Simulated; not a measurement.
# 1T-PbCl2 3 layers, AA: dipole of the cell against applied field, fitted and tested on a withheld row

System: 1T-PbCl2 3 layers, AA, 6 Cl and 3 Pb in the cell. Cell as run: a = 4.346, b = 4.346, c = 32.434 Å, angles 90.0, 90.0, 120.0°, 9 atoms. From the study “3-layer 1T-PbCl2 (AA) in a perpendicular field”.

Method: plane-wave DFT, PBE-D3(BJ), built-in PAW; response to a field along the normal, atoms held. The program's warnings: xc potential rough in thin density. Semilocal functionals give gaps that are too small, and excitons are not included. Spin-orbit coupling is left out, which matters for the bands of elements this heavy.

Computed values, one withheld:

| applied field (V/Å) | dipole of the cell (e·Å) |
| --- | --- |
| -0.2 | -0.2138 |
| -0.1 | -0.1069 |
| 0 | 0.0000 |
| 0.1 | 0.1069 |
| 0.2 | 0.2138 |
| 0.35 | ? |

What dipole of the cell should the row at applied field = 0.35 V/Å hold? Fit a suitable law to the other rows.

**Law.** In a weak field the induced dipole is proportional to the field, so the points should lie on a straight line whose intercept is the permanent dipole. In symbols, p = c0 + c1 F, with dipole of the cell in e·Å.

**Fit.** Least squares on 5 rows: the means are -5.5511e-18 for F and 0 for the value; the sums about the means are Sxx = 0.1 and Sxy = 0.1069. So c1 = Sxy/Sxx = 1.069 and c0 = 0 − c1 × (-5.5511e-18) = 0.

| applied field (V/Å) | computed | fit | computed − fit |
| --- | --- | --- | --- |
| -0.2 | -0.2138 | -0.21380 | 0.00000 |
| -0.1 | -0.1069 | -0.10690 | 0.00000 |
| 0 | 0.0000 | 0.00000 | 0.00000 |
| 0.1 | 0.1069 | 0.10690 | 0.00000 |
| 0.2 | 0.2138 | 0.21380 | 0.00000 |

The slope, 1.07 e Å²/V, is the response of the cell; times 14.40 eV Å it is a polarisability volume α of 15.4 Å³. Over the cell's area of 16.36 Å², 4πα/A = 11.8 Å, which in a slab model is d (1 − 1/ε).

**Prediction.** At applied field = 0.35 V/Å the law predicts 0.37415 e·Å. The computed value is 0.3743 e·Å, 0.00015 above the prediction (under 0.1 % of it). The row lies beyond the fitted rows, so this is an extrapolation.

Wall times in the study that this comes from, which may hold more runs than are used here (PBE-D3(BJ), PbCl2, 9 atoms, k-mesh 18×18×1, cutoff 420 eV), all on 4 threads of Intel Xeon Platinum 8488C (Sapphire Rapids), shared host:

| run | runs | wall time |
| --- | --- | --- |
| SCF, bands and DOS | 2 | 39 to 43 s each |
| SCF and bands | 4 | 31 to 34 s each |

[Hosts, paths, dates, database ids (printed as entryN), source tags and the programs' standing remarks are cut or masked in the printed files.]

[Maps of the electrostatic potential energy from the program leave out the sawtooth potential of an applied field or a dipole correction, so their vacuum need not be flat; planar profiles and work functions include it.]
